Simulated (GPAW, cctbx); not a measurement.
# V3Pt: deformation density and structure factors from DFT

Aim: compute the bonding part of the density of V3Pt, find which reflections carry it, and see how it biases an ordinary refinement.

The structure was built from the Cu3Au structure type, with a starting volume within about 10 % of a database entry's, and then relaxed; it need not be the stable form. All numbers below are calculated.

## 1. Find the equilibrium geometry

The density hangs on the geometry, so cell and atoms are relaxed first, with the symmetry held. The cutoff is set higher than for the density because stress converges slowly with plane waves.

Settings: GPAW 26.7.0, PBE, 570 eV, 5×5×5 k-points, Fermi–Dirac width 0.1 eV, spin-polarised, BFGS to 0.03 eV/Å.

```text
cell
1.0
     3.749928076    0.000000000    0.000000000
     0.000000000    3.749928076    0.000000000
     0.000000000    0.000000000    3.749928076
Pt V
1 3
Direct
0.000000000 0.000000000 0.000000000
0.000000000 0.500000000 0.500000000
0.500000000 0.000000000 0.500000000
0.500000000 0.500000000 0.000000000
```

```console
$ OMP_NUM_THREADS=1 mpirun -n 4 gpaw python run.py > gpaw.log
```

```text
BFGS:    0      -32.815004        1.366821
BFGS:    1      -32.886166        1.058787
BFGS:    2      -32.999246        0.074451
BFGS:    3      -32.999896        0.004677
cell  3.8369 3.8369 3.8369  90.00 90.00 90.00
volume 56.486 A^3, largest force 0.000 eV/A, largest stress 0.05 GPa
```

After 3 steps the volume has changed by +7.1 % and the energy by -0.185 eV; the largest stress left is 0.05 GPa. It took 81 s on 4 cores of Arm Neoverse N1 (shared host), peak memory 0.87 GiB.

Relaxed structure: Pm-3m (no. 221), a = 3.8369 Å, b = 3.8369 Å, c = 3.8369 Å, α = 90.00°, β = 90.00°, γ = 90.00°.

```csv
atom,mult.,x,y,z
Pt1,1,0,0,0
V1,3,0,1/2,1/2
```

## 2. The all-electron density

X-rays see the whole electron density, so the PAW density is rebuilt with its core regions. Subtracting spherical free atoms from the same code cancels the cores and leaves the deformation density Δρ, the part due to bonding.

Settings: PBE, 450 eV, 6×6×6 k-points, Fermi–Dirac width 0.1 eV, spin-polarised; primitive cell of 4 atoms.

```console
$ OMP_NUM_THREADS=1 mpirun -n 4 gpaw python run.py > gpaw.log
```

```text
|iter:   1|       0s |  -36.100779 | +0.54 |       |  +6.0145|
|iter:   2|       2s |  -34.247157 | -1.16 | -0.87 |  +5.8706|
|iter:   3|       3s |  -32.719922 | -1.21 | -0.94 |  +5.1993|
...
|iter:  12|      17s |  -32.885251c| -5.78 | -3.95 |  +0.0016|
|iter:  13|      19s |  -32.885253c| -7.13 | -4.49c|  +0.0007|
|iter:  14|      20s |  -32.885253c| -7.76c| -4.98c|  +0.0000|
```

```text
grid (40, 40, 40)  electrons 147.000  moved by bonding 1.017 e
deformation density beyond 0.5 A of the nuclei: max 0.108, min -0.227 e/A^3
atom        x       y       z   Voronoi charge  moment
Pt1    0.0000  0.0000  0.0000      0.188       0.00
V 2    0.0000  0.5000  0.5000     -0.063      -0.00
V 3    0.5000  0.0000  0.5000     -0.063      -0.00
V 4    0.5000  0.5000  0.0000     -0.063      -0.00
mean inner potential of superposed free atoms 29.252 V
total magnetic moment 0.000 muB
```

Deformation density in a plane through the shortest contact of the Pt atom at the origin, in 0.01 e/Å³ (clipped at ±99); x from -1.6 to 4.3 Å, y from 2.4 down to -2.4 Å:

```text
  1   2  -5 -22   . -26  -6   2   2  -8 -11   . -14  -7   3   1
  2   1  -4  -8  -4  -8  -5   1   2  -3  -9 -16  -9  -2   3   0
  2   1   0   1   2   1   0   1   2   2   1   1   2   2   2   1
  1   2   2   3   3   3   2   2   1   1   2   3   2   1   1   2
  0   2  -1  -6 -10  -6  -1   2   1  -3  -6  -3  -6  -3   1   2
  1   3  -6 -18   . -15  -7   2   1  -7 -21   . -18  -6   2   2
  2   3  -9   .   .   . -12   2   2  -4   .   .   .  -3   3   1
  1   3  -6 -18   . -15  -7   2   1  -7 -21   . -18  -6   2   2
  0   2  -1  -6 -10  -6  -1   2   1  -3  -6  -3  -6  -3   1   2
  1   2   2   3   3   3   2   2   1   1   2   3   2   1   1   2
  2   1   0   1   2   1   0   1   2   2   1   1   2   2   2   1
  2   1  -4  -8  -4  -8  -5   1   2  -3  -9 -16  -9  -2   3   0
  1   2  -5 -22   . -26  -6   2   2  -8 -11   . -14  -7   3   1
```

Atoms in or within 0.15 Å of the plane: Pt (0.0, 0.0), V (2.7, 0.0) Å. Dots mark points within about 0.45 Å of a nucleus; large values next to them are atomic features.

V gains most (-0.06 e) and Pt loses most (+0.19 e), which isn't the order of electronegativity: valence and coordination count too, and Voronoi cells cut space at the midplane whatever the atoms' sizes. Along the shortest contact from the Pt atom at the map's origin, Pt–V at 2.71 Å, Δρ is +0.04 e/Å³ at the midpoint: little piles up between the atoms. At the midpoints of other shortest contacts it is +0.02 (V–V, 2.71 Å) e/Å³. Point values carry grid noise of about 0.01 e/Å³. The moments given at the start die out. The run needed 14 iterations, 34 s.

## 3. From the density to structure factors

The Fourier components of Δρ, added to those of the free atoms, give the static X-ray structure factors; the Mott–Bethe relation turns them into the Fourier components V of the potential that fast electrons feel.

```text
static structure factors of the conventional cell: F in electrons, V (Mott-Bethe) in volts
   h  k  l      d  |F| table  |F| free   |F| DFT   change   |V| free  |V| DFT  change %
   0  1  0  3.8369    52.540    52.473    52.211   -0.262     3.019    3.332     10.4
   0  1  1  2.7131    50.043    50.064    49.943   -0.121     2.948    3.020      2.4
   1  1  1  2.2152   112.827   112.573   112.052   -0.521    13.709   13.916      1.5
   0  2  0  1.9184   106.962   106.736   106.127   -0.609    12.025   12.207      1.5
   0  2  1  1.7159    44.969    44.936    44.891   -0.045     2.404    2.415      0.4
   1  2  1  1.5664    43.741    43.691    43.620   -0.071     2.252    2.266      0.6
   0  2  2  1.3565    90.662    90.603    90.618    0.015     8.421    8.419     -0.0
   1  2  2  1.2790    40.737    40.696    40.740    0.045     1.899    1.893     -0.3
   0  3  0  1.2790    40.737    40.696    40.740    0.045     1.899    1.893     -0.3
   0  3  1  1.2133    39.896    39.864    39.988    0.124     1.808    1.793     -0.8
   1  3  1  1.1569    82.557    82.603    82.567   -0.036     6.993    6.997      0.1
   2  2  2  1.1076    80.344    80.415    80.541    0.126     6.628    6.616     -0.2
   0  3  2  1.0642    37.702    37.688    37.742    0.054     1.591    1.586     -0.3
   1  3  2  1.0255    37.058    37.043    37.116    0.072     1.532    1.526     -0.4
```

The largest X-ray change is -0.61 e on 020, 0.6 % of |F|. For electrons V goes as (Z − F)/g², so a change of F counts against Z − F, which is small at low angle and wherever the atoms' terms cancel: |V| of 010 moves by +10.4 % (3.02 to 3.33 V) against -0.5 % in |F|. The tabulated Hartree–Fock atoms differ from the free DFT atoms by up to 0.25 e, so the choice of reference atom matters too.

## 4. Which functional?

The same geometry is run with other functionals, to see whether the bonding signal is larger than the spread between approximations. Free atoms are LDA for LDA and PBE otherwise; meta-GGAs and hybrids keep PBE cores. Any other changed setting is in the row's label.

```csv
run,ΔF 020 (e),ΔF 111 (e),ΔF 010 (e),q(V) (e),moved (e),time
PBE,-0.609,-0.521,-0.262,-0.063,1.017,34 s
LDA,-0.601,-0.497,-0.254,-0.060,0.969,33 s
r2SCAN,-0.647,-0.540,-0.224,-0.040,1.097,84 s
```

At the base's settings ΔF(020) spans -0.647 to -0.601 e, a spread of 8 % of the PBE value; over the three listed reflections the spread is at most 15 %, so sign and size hold across the functionals. The magnetic state differs between the runs (cell moments PBE 0.00, LDA 0.00, r2SCAN 2.27 μB), and that enters the spread. Times are from shared hosts.

## 5. Refining ordinary atoms against data with bonding

Routine crystallography fits spherical atoms. To see the bias, intensities are simulated from tabulated atoms plus the DFT change ΔF, so that bonding alone can misfit (1862 reflections of the full sphere, merged to the counts below, to 0.5 Å, 1 % proportional noise plus counting noise, assumed isotropic U as listed, Δρ smeared by the mean U) and refined with cctbx over different ranges.

```csv
range,data,R1,GooF,U Pt1 (true 0.005),U V1 (true 0.0079),largest shift (Å),"Δρ max, min (e/Å³)"
all data,72,0.0022,1.23,0.0050,0.0079,0.0000,"0.24, -0.25"
"low resolution, d > 0.84",21,0.0018,1.28,0.0048,0.0079,0.0000,"0.09, -0.09"
"high order, d < 0.75",44,0.0020,1.10,0.0050,0.0079,0.0000,"0.17, -0.16"
"occupancies free, d > 0.7",33,0.0019,1.25,0.0050,0.0079,0.0000,"0.13, -0.11"
```

With all data GooF is 1.23, so at this noise the bonding hardly shows; the top residual peak, near noise level, lies 1.92 Å from V and 1.92 Å from V. No U is off by more than 3 s.u. at low resolution. Symmetry fixes every coordinate, so the shifts are zero by construction. With Pt1 held at 1 and the scale free, the other occupancies refine to V1 0.999(0.003), within three s.u. of full.

## 6. Answer

Bonding moves 1.02 e in the primitive cell of V3Pt and changes the structure factors of the conventional cell in the table above by at most 0.61 e (020, 0.6 %). The shortest bond, Pt–V, has Δρ = +0.04 e/Å³ at its midpoint. At the base's settings ΔF(020) spans -0.647 to -0.601 e, a spread of 8 % of the PBE value; over the three listed reflections the spread is at most 15 %, so sign and size hold across the functionals. With all data GooF is 1.23, so at this noise the bonding hardly shows. Limits: static density, frozen cores, no spin–orbit coupling.

[Outputs are excerpts: Python notices, other lines and further rows are left out; steps that failed or that the build refused (PBEsol, TPSS) are not shown.]

[Logs are printed without paths, hosts, clocks, repeated set-up lines and the standing remarks that a program may print on its own settings, such as how far it seeks lower states.]
